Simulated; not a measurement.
# Quasiparticle gap of PbO (honeycomb monolayer), part 2 of 2

Aim: the quasiparticle gap of PbO (honeycomb monolayer), starting from PBE.

PBE, then G0W0 on it, plane waves, PAW. Known limits of the many-body steps: finite bands, screening cutoff and k mesh; no spin-orbit coupling in G0W0; screening cutoff under 40 eV in some runs; crude mesh.

So far. Step 2 (Relaxing the structure): The program's warnings for this run: xc potential rough in thin density. Step 3 (Bands along the symmetry lines): Over mesh and path the gap is 1.764 eV, from k = (0.200, 0.200, 0.000) to k = Γ. The least direct gap found is 2.235 eV, at k = Γ. On the 6×6×1 mesh alone the same run gives 1.766 eV, so that mesh misses an edge of PBE: 1.766 − 1.764 = +0.002 eV. The program's warnings for this run: xc potential rough in thin density.

In doubt: masses and optical values from hybrid runs of this build are listed as unsure (in some of the runs), which bears on the screening that GW takes from such a start.

**4. G0W0 on the 6×6×1 mesh**

G0W0 replaces the xc potential by a self-energy built once from the orbitals of the start. Levels are corrected in the window of bands that the input names, at points of the mesh.

This step: G0W0 on PBE, plane waves, PAW.

Input file input.yaml:

```yaml
crystal:
  lattice:
    - [3.616875005, 0.0, 0.0]
    - [-1.8084375025, 3.1323056367, 0.0]
    - [0.0, 0.0, 25.0]
  atoms:
    - { symbol: Pb, position: [0.3333333333, 0.6666666667, 0.4816239087] }
    - { symbol: O, position: [0.6666666667, 0.3333333333, 0.5183760913] }
  periodic: [true, true, false]
kpoints:
  mp_grid: { grid: [6, 6, 1] }
hamiltonian:
  xc: pbe
scf:
  occupations: { method: fixed }
  convergence: { dr2_threshold: 1.0e-10 }
gw:
  n_empty_bands: 376
  ecut_chi: 70.0
  qp_bands: [v2, c2]
  qp_kpoints: band_edges
  screening: { model: contour_deformation }
```

On the command line:

```
$ dft run input.yaml --threads 4 --pin off --max-ram 13824MiB --backend cpu --events-out ev --progress --plain --runs-dir out
```

Numbers of over 12 decimals in the logs are rounded to 6 here.

What it wrote:

```text
[...]
Crystal: 2 atoms, lattice volume = 283.229 Å³
Basis set: ecut = 420 eV, 5507 PW (Γ)
Bands: 14, of which v1, the nominal top of the filled ones, is band 10 counted from 1 (9 counted from 0)
Symmetry: 6 space group operations
[...]
k-points: 7 of 36 (time reversal used)
[...]
SCF iter   1: F=—  HF=-12472.898800 eV  |F-HF|=—  |Δ(HF+E_count)|=         —  Δρ=2.11e-3  dr2=1.91e-2  ethr=1.77e-3  ⟨swp⟩=6.3  Hψ=615  notcnv=0  defer=14
[...]
SCF iter   9: F=-12472.898046 eV  HF=-12472.898046 eV  |F-HF|=2.18e-11  |Δ(HF+E_count)|=   1.86e-9  Δρ=1.10e-7  dr2=5.37e-11  ethr=1.00e-12  ⟨swp⟩=13.7  Hψ=631  notcnv=0
SCF 1 converged in 9 iterations: F = -12472.898046 eV  dr2 = 5.37e-11
[...]
G₀W₀ screening: q 1/7
[... further progress lines ...]
SCF converged after 9 iterations
Free energy (F): -12472.898046 eV
[...]
Internal energy: -12472.898046 eV  (E = F + TS)
E sigma→0 (E₀):  -12472.898046 eV
Fermi energy:    -5.786948 eV
[...]
--- Band table (eV; the first three rows and the last of 7) ---
  k-point 0: bands = [... 6 lower, -12.3095, -7.0753, -7.0753, -6.2551, -4.0205, -1.3555 (-1.4095°), -0.4050, 0.8612]
  k-point 1: bands = [... 6 lower, -12.2998, -7.7423, -7.2820, -5.9273, -3.3117, -0.9447 (-0.9927°), -0.1451, 0.1825]
  k-point 2: bands = [... 6 lower, -12.4906, -8.1307, -7.6863, -5.8229, -2.7365, -1.3823 (-1.3823°), 0.3400, 1.2356]
  k-point 6: bands = [... 6 lower, -12.6250, -9.1170, -7.3227, -5.9052, -2.0633, -1.1761, -0.2708, 2.8114]
  ° read free of the cell's end (the report's vacuum.weakly_bound_levels)
--- G₀W₀: contour deformation, 6 samples at zero and on the imaginary axis and 2 off it, 36 q-points, 376 empty bands' worth ---
  eigenvalues of the whole cell's RPA ε∞ on this k-mesh (on a slab, of 1 + 4πα/V) = 1.1146, 1.8559, 1.8559; static W/v taken at q = 0 is 0.700798
  gw.qp_kpoints: band_edges: 7 of 7 stored k-points solved, in 1 pass; an edge of the gap read off the rows below is read off those points alone
    ik  band        ε_KS         Σx   Σc(E_QP)       V_xc       Z   E_QP_lin       E_QP  E_QP is
     0     9     -7.0753   -25.0409     4.2022   -20.3661  0.6796    -7.5591    -7.5479  root
     0    10     -6.2551   -22.9463     4.1560   -18.1823  0.6805    -6.8800    -6.8631  root
     0    11     -4.0205    -6.1949    -2.3498    -9.1748  0.8027    -3.3816    -3.3905  root
     0    12     -1.3555    -0.9716    -0.8292    -1.9309  0.9043    -1.2253    -1.2253  root
     1     9     -7.2820   -24.6958     4.2188   -19.9789  0.6741    -7.7881    -7.7802  root
     1    10     -5.9273   -23.4098     3.9908   -18.8488  0.6886    -6.5100    -6.4974  root
     1    11     -3.3117    -6.9686    -2.4447   -10.1573  0.7914    -2.5513    -2.5676  root
     1    12     -0.9447    -1.2074    -0.9576    -2.3344  0.8973    -0.7748    -0.7754  root
     2     9     -7.6863   -24.0313     4.2679   -19.2344  0.6764    -8.2351    -8.2153  root
     2    10     -5.8229   -22.6650     3.4996   -18.5684  0.7008    -6.4326    -6.4198  root
     2    11     -2.7365    -7.9725    -2.7794   -11.5595  0.7851    -1.9100    -1.9288  root
     2    12     -1.3823    -7.8921    -2.7859   -11.5499  0.7712    -0.4673    -0.5104  root
     3     9     -7.8843   -23.7074     4.2968   -18.8733  0.6630    -8.4393    -8.4215  root
     3    10     -5.9695   -21.4141     2.9662   -17.7827  0.7126    -6.6508    -6.6347  root
     3    11     -3.3044    -9.4050    -2.2538   -12.4734  0.7781    -2.4748    -2.4899  root
     3    12     -0.6503    -8.3935    -3.1964   -12.5770  0.7361     0.3398     0.3369  root
     4     9     -7.7878   -23.4663     4.2614   -18.6320  0.6720    -8.3888    -8.3607  root
     4    10     -5.7869   -22.8992     3.6250   -18.6955  0.6981    -6.3775    -6.3657  root
     4    11     -2.2971    -7.8355    -2.6244   -11.3147  0.7774    -1.4121    -1.4423  root
     4    12     -1.3485    -8.6764    -3.1522   -12.7315  0.7595    -0.4205    -0.4455  root
     5     9     -7.6262   -22.8044     4.5622   -17.6332  0.6657    -8.2734    -8.2353  root
     5    10     -5.8700   -21.4659     2.8947   -17.9284  0.7149    -6.5269    -6.5128  root
     5    11     -2.5978    -9.7307    -2.4694   -13.0859  0.7675    -1.6870    -1.7120  root
     5    12     -0.7602    -8.3860    -3.1859   -12.5637  0.7316     0.2282     0.2317  root
     6     9     -7.3227   -23.8151     4.9797   -18.2453  0.6231    -7.9126    -7.9127  root
     6    10     -5.9052   -20.2901     2.2738   -17.3313  0.7301    -6.6054    -6.5903  root
     6    11     -2.0633    -9.8540    -2.6680   -13.4292  0.7513    -1.1267    -1.1562  root
     6    12     -1.1761    -8.3534    -2.8972   -12.1090  0.7357    -0.3145    -0.3177  root
```

Wall time 2.6 min (4 threads of Arm Neoverse V1, shared host); peak memory 3.1 GiB; 9.9 min of CPU time.

Numbers from this step:

```
bands summed                                    : 386
plane waves in the screening matrix             : 413
q-points in the mesh                            : 36
G0W0 gap over the corrected points              : 2.975 eV
k of the valence top                            : 0.1667, 0.1667, 0
k of the conduction bottom                      : 0, 0, 0
starting gap on the mesh                        : 1.766 eV
Z at the valence top                            : 0.6981
Z at the conduction bottom                      : 0.8027
least direct G0W0 gap over the corrected points : 3.473 eV
```

Over all 7 irreducible mesh points the G0W0 gap is 2.975 eV, from k = (0.167, 0.167, 0.000) to k = Γ. The PBE gap of this run on the mesh is 1.766 eV. The two states that bound the G0W0 gap lie that far apart at the start, so the correction of the gap is 2.975 − 1.766 = +1.209 eV.

Labels follow the order of the start: v1 is the top filled band, c1 the lowest empty one; levels that stay degenerate share a row, the window can cut a multiplet, doubted levels are not marked in this list, bands outside the window were not corrected, and the list may be a part of the corrected levels. The levels before and after the correction (eV, zero at the valence-band top of each column):

```
           conduction bottom  valence top
Kohn-Sham               1.77         0.00
     G0W0               2.98         0.00
```

```
                        level  occupation  energy (eV)
Kohn-Sham                Γ v2           2       -1.288
Kohn-Sham                Γ v1           2       -0.468
Kohn-Sham                Γ c1           0        1.766
Kohn-Sham                Γ c2           0        4.431
Kohn-Sham  (0.167 0.167 0) v2           2       -2.001
Kohn-Sham  (0.167 0.167 0) v1           2        0.000
Kohn-Sham  (0.167 0.167 0) c1           0        3.490
Kohn-Sham  (0.167 0.167 0) c2           0        4.439
     G0W0                Γ v2           2       -1.182
     G0W0                Γ v1           2       -0.497
     G0W0                Γ c1           0        2.975
     G0W0                Γ c2           0        5.140
     G0W0  (0.167 0.167 0) v2           2       -1.995
     G0W0  (0.167 0.167 0) v1           2        0.000
     G0W0  (0.167 0.167 0) c1           0        4.923
     G0W0  (0.167 0.167 0) c2           0        5.920
```

The parts of the quasiparticle energy for the two states that bound the G0W0 gap, in eV on the run's own scale (QP = start + Σx + Σc − Vxc, with Σc at the quasiparticle energy):

```
             edge                      k  band   start       Σx      Σc      Vxc      Z      QP
      valence top  (0.167, 0.167, 0.000)    10  −5.787  −22.899   3.625  −18.695  0.698  −6.366
conduction bottom                      Γ    11  −4.021   −6.195  −2.350   −9.175  0.803  −3.390
```

**5. Spin-orbit coupling**

This run has two-component orbitals with spin-orbit coupling.

This step: DFT, PBE with spin-orbit coupling, plane waves, PAW.

input.yaml, the sections that differ from step 4:

```yaml
kpoints:
  mp_grid: { grid: [9, 9, 1] }
  band_path:
    path:
      - [0, 0, 0]
      - [0.5, 0, 0]
      - [0.3333333333333, 0.3333333333333, 0]
      - [0, 0, 0]
    npoints: 10
scf:
  occupations: { method: fixed }
  n_extra_bands: 8
magnetization:
  noncollinear: true
  spin_orbit: true
output:
  eigenvalues: true
  forces: true
  stress: true
  write_density: true
  write_potential: true
  elf: true
  volumetric_format: npy
# crystal, hamiltonian: as in step 4
# gw: removed
```

What it wrote:

```text
[...]
non-collinear run that drives no moment, with spin-orbit: no starting moment large enough to seed its density (crystal.atoms[].spin), no starting occupations that ask for one, no magnetisation constraint and no magnetic field, so the semilocal B_xc is pinned to zero
Crystal: 2 atoms, lattice volume = 283.229 Å³
Basis set: ecut = 420 eV, 5507 PW (Γ), exchange–correlation on 50×50×360 points (8 copies of the dense FFT grid, shifted against one another)
Bands: 28, of which v1, the nominal top of the filled ones, is band 20 counted from 1 (19 counted from 0)
Symmetry: 6 space group operations + 6 with time reversal
[...]
k-points: 12 of 81 (time reversal used)
Projection manifold: j_resolved (fully-relativistic pseudo-atomic orbitals)
[...]
SCF iter   1: F=—  HF=-12514.036240 eV  |F-HF|=—  |Δ(HF+E_count)|=         —  Δρ=5.32e-2  dr2=1.21e1  dr2_m=0.00e0 (ungated)  ethr=3.10e-3  |M|=0.00e0 ∫|m|=0.00e0 μB  |m|>n=0.0e0 m-floor=0.0e0 τ_xc=0.0e0  β_m=0.30  ⟨swp⟩=7.5  Hψ=1899  notcnv=0  defer=50
[...]
SCF iter  10: F=-12511.396153 eV  HF=-12511.396153 eV  |F-HF|=2.40e-9  |Δ(HF+E_count)|=  2.73e-10  Δρ=5.72e-7  dr2=9.07e-10  dr2_m=0.00e0 (ungated)  ethr=5.00e-10  |M|=0.00e0 ∫|m|=0.00e0 μB  |m|>n=0.0e0 m-floor=0.0e0 τ_xc=0.0e0  ⟨swp⟩=37.6  Hψ=5643  notcnv=0
SCF 1 converged in 10 iterations: F = -12511.396153 eV  dr2 = 9.07e-10
[...]
SCF converged after 10 iterations
Magnetization: |M| = 0.0000 μB,  M = (+0.0000, +0.0000, +0.0000) μB
Absolute magnetization: 0.0000 μB (∫|m|)
  site 0: m = (+0.0000, +0.0000, +0.0000) μB, |m| = 0.0000 μB  (R = 0.94 Å)
  site 1: m = (+0.0000, +0.0000, +0.0000) μB, |m| = 0.0000 μB  (R = 0.94 Å)
Free energy (F): -12511.396153 eV
[...]
Internal energy: -12511.396153 eV  (E = F + TS)
E sigma→0 (E₀):  -12511.396153 eV
Fermi energy:    -5.839594 eV
[...]
--- Forces (eV/Å), atoms counted from 1 ---
  atom   1  Pb     0.00000000    -0.00000000    -0.04653486
  atom   2  O      0.00000000     0.00000000     0.04653887
  max |Σ_I F_I| component: 4.01e-6 eV/Å
--- 2D stress c σ (N/m, compression-positive) ---
       -0.079726      -0.000000      -0.000000
       -0.000000      -0.079726       0.000000
        0.000000       0.000000       0.000000
  P = ½ c Tr σ = -0.0797 N/m
--- Band table (eV; the first three rows and the last of 12) ---
  k-point 0: bands = [... 16 lower, -7.1140, -7.1140, -6.3131, -6.3131, -4.1051, -4.1051, -1.3457 (-1.3837°), -1.3457 (-1.3837°), ... 4 higher]
  k-point 1: bands = [... 16 lower, -7.2679, -7.2248, -6.1067, -6.0968, -3.8464, -3.6924, -1.2022 (-1.2302°), -1.1466 (-1.1866°), ... 4 higher]
  k-point 2: bands = [... 16 lower, -7.5162, -7.4585, -5.9142, -5.9006, -3.1330, -2.9548, -1.3121 (-1.3123°), -0.8394 (-0.8433°), ... 4 higher]
  k-point 11: bands = [... 16 lower, -7.5259, -7.3106, -5.9539, -5.9337, -2.3501, -1.8632, -1.7870, -0.8469, ... 4 higher]
  ° read free of the cell's end (the report's vacuum.weakly_bound_levels)
```

Elapsed: 24 s, on 4 threads; peak memory 1.1 GiB.

Numbers from this step:

```yaml
filled_bands: 20
gap: 1.723 eV
valence_top_at: k = (0.200, 0.200, 0.000)
conduction_bottom_at: Γ
least_direct_gap: 2.173 eV
cell_height: 25 Å
thickness_between_outer_atoms: 0.9188 Å
ionisation_potential_top_face: 7.096 eV
electron_affinity_top_face: 5.372 eV
```

Over mesh and path the gap is 1.723 eV, from k = (0.200, 0.200, 0.000) to k = Γ. The least direct gap found is 2.173 eV, at k = (0.050, 0.000, 0.000). On the 9×9×1 mesh alone the same run gives 1.734 eV, so that mesh misses an edge of PBE+SOC: 1.734 − 1.723 = +0.011 eV. PBE+SOC against PBE: 1.723 − 1.764 = −0.041 eV. The runs also differ in mesh (6×6×1 and 9×9×1), so how much of this comes from spin-orbit coupling alone is not known. The program's warnings for this run: xc potential rough in thin density.

**6. Side by side**

Each gap is the least one over the points named; times are wall times on shared hosts, not benchmarks. A G0W0 time includes the run's own self-consistent start. Rows marked * are further runs, not shown as steps, whose inputs differ from the G0W0 step on the same start in the columns given; solver thresholds can differ too.

```
    level   mesh       files, cutoff  bands summed, screening                          points  gap (eV)            valence top  conduction bottom  least direct gap (eV)     time
      PBE  6×6×1  soft_2 PAW, 420 eV                        -                   mesh and path     1.764  (0.200, 0.200, 0.000)                  Γ                  2.235    2.6 s
  PBE+SOC  9×9×1  soft_2 PAW, 420 eV                        -                   mesh and path     1.723  (0.200, 0.200, 0.000)                  Γ                  2.173     24 s
G0W0@PBE*  6×6×1  soft_2 PAW, 420 eV                71, 21 eV   all 7 irreducible mesh points     3.231  (0.333, 0.333, 0.000)                  Γ                  3.855     12 s
G0W0@PBE*  6×6×1  soft_2 PAW, 420 eV               185, 42 eV   all 7 irreducible mesh points     3.001  (0.167, 0.167, 0.000)                  Γ                  3.537     39 s
 G0W0@PBE  6×6×1  soft_2 PAW, 420 eV               386, 70 eV   all 7 irreducible mesh points     2.975  (0.167, 0.167, 0.000)                  Γ                  3.473  2.6 min
G0W0@PBE*  6×6×1  soft_2 PAW, 420 eV              701, 105 eV   all 7 irreducible mesh points     3.045  (0.167, 0.167, 0.000)                  Γ                  3.519  9.7 min
G0W0@PBE*  9×9×1  soft_2 PAW, 420 eV               185, 42 eV  all 12 irreducible mesh points     3.013  (0.111, 0.222, 0.000)                  Γ                  3.544  2.1 min
G0W0@PBE*  3×3×1  soft_2 PAW, 420 eV               185, 42 eV   all 3 irreducible mesh points     2.806  (0.000, 0.333, 0.000)                  Γ                  3.296     12 s
```

**7. Results**

| Property | Result |
| --- | --- |
| PBE gap over mesh and path | 1.764 eV, from k = (0.200, 0.200, 0.000) to k = Γ |
| G0W0@PBE gap over all 7 irreducible mesh points | 2.975 eV, from k = (0.167, 0.167, 0.000) to k = Γ |
| PBE+SOC gap over mesh and path | 1.723 eV |
| GW settings | 6×6×1 mesh, 376 empty bands, screening to 70 eV |
| known limits | finite bands, screening cutoff and k mesh; no spin-orbit coupling in G0W0; screening cutoff under 40 eV in some runs; crude mesh |

In words: Over all 7 irreducible mesh points the G0W0 gap is 2.975 eV, from k = (0.167, 0.167, 0.000) to k = Γ. The PBE gap of this run on the mesh is 1.766 eV. The two states that bound the G0W0 gap lie that far apart at the start, so the correction of the gap is 2.975 − 1.766 = +1.209 eV. The valence state moves by −6.366 − (−5.787) = −0.579 eV and the conduction state by −3.390 − (−4.021) = +0.631 eV, on the run's own scale; how far single levels stand from their limit in bands is not shown. Over mesh and path, PBE puts the valence top at k = (0.200, 0.200, 0.000), where no G0W0 correction was computed. The G0W0 gap over the whole zone is therefore not known from this run; at its settings it can only be equal to or under the 2.975 eV found, and no correction is carried over from another point. For the start itself the gap is 1.764 eV over mesh and path and 1.766 eV on the mesh of the G0W0 run. From 71 bands and 21 eV to 701 bands and 105 eV the gap moves by 3.045 − 3.231 = −0.186 eV (rung by rung 3.231, 3.001, 2.975, 3.045 eV); bands and screening cutoff rise together, so their parts are not told apart. The states that bound the gap change along the series, so no limit is drawn and it is not known. With the 9×9×1 mesh in place of the 6×6×1 mesh and all else as in the G0W0@PBE row with 185 bands, the gap differs by 3.013 − 3.001 = +0.012 eV, and that of the start by 1.772 − 1.766 = +0.006 eV; an edge lies at another k point, so this need not be the shift of one pair of states. With the 3×3×1 mesh in place of the 6×6×1 mesh and all else as in the G0W0@PBE row with 185 bands, the gap differs by 2.806 − 3.001 = −0.195 eV, and that of the start by 1.735 − 1.766 = −0.031 eV; an edge lies at another k point, so this need not be the shift of one pair of states. G0W0 on other starts in this series, not shown as steps and not all at these settings: 3.555 eV on HSE06 (6×6×1, soft_2 PAW, 185 bands, 42 eV). PBE+SOC against PBE: 1.723 − 1.764 = −0.041 eV. The runs also differ in mesh (6×6×1 and 9×9×1), so how much of this comes from spin-orbit coupling alone is not known. What spin-orbit coupling does to the G0W0 levels was not computed, so no sum with the G0W0 gap is formed. The G0W0 runs are scalar-relativistic. G0W0 is shown with one set of atomic data (soft_2 PAW), so the error from the files is not known here. A screening cutoff under 40 eV is crude: G0W0@PBE with 71 bands at 21 eV. The 3×3×1 mesh is crude for this cell: the images of its supercell lie only 11 Å apart.

[Paths, hosts, dates, memory and timing lines, banners, echoed tables and standing remarks are left out of the program output.]

[Logs are printed without paths, hosts, clocks, repeated set-up lines and the standing remarks that a program may print on its own settings, such as how far it seeks lower states.]

[Runs of the session that timed out or met a known fault of the program may be left out.]

[Cells called generated may have been cut or substituted from an entry of the Crystallography Open Database or the Materials Project.]

[Hosts, paths, dates, database ids (printed as entryN), source tags and the programs' standing remarks are cut or masked in the printed files.]
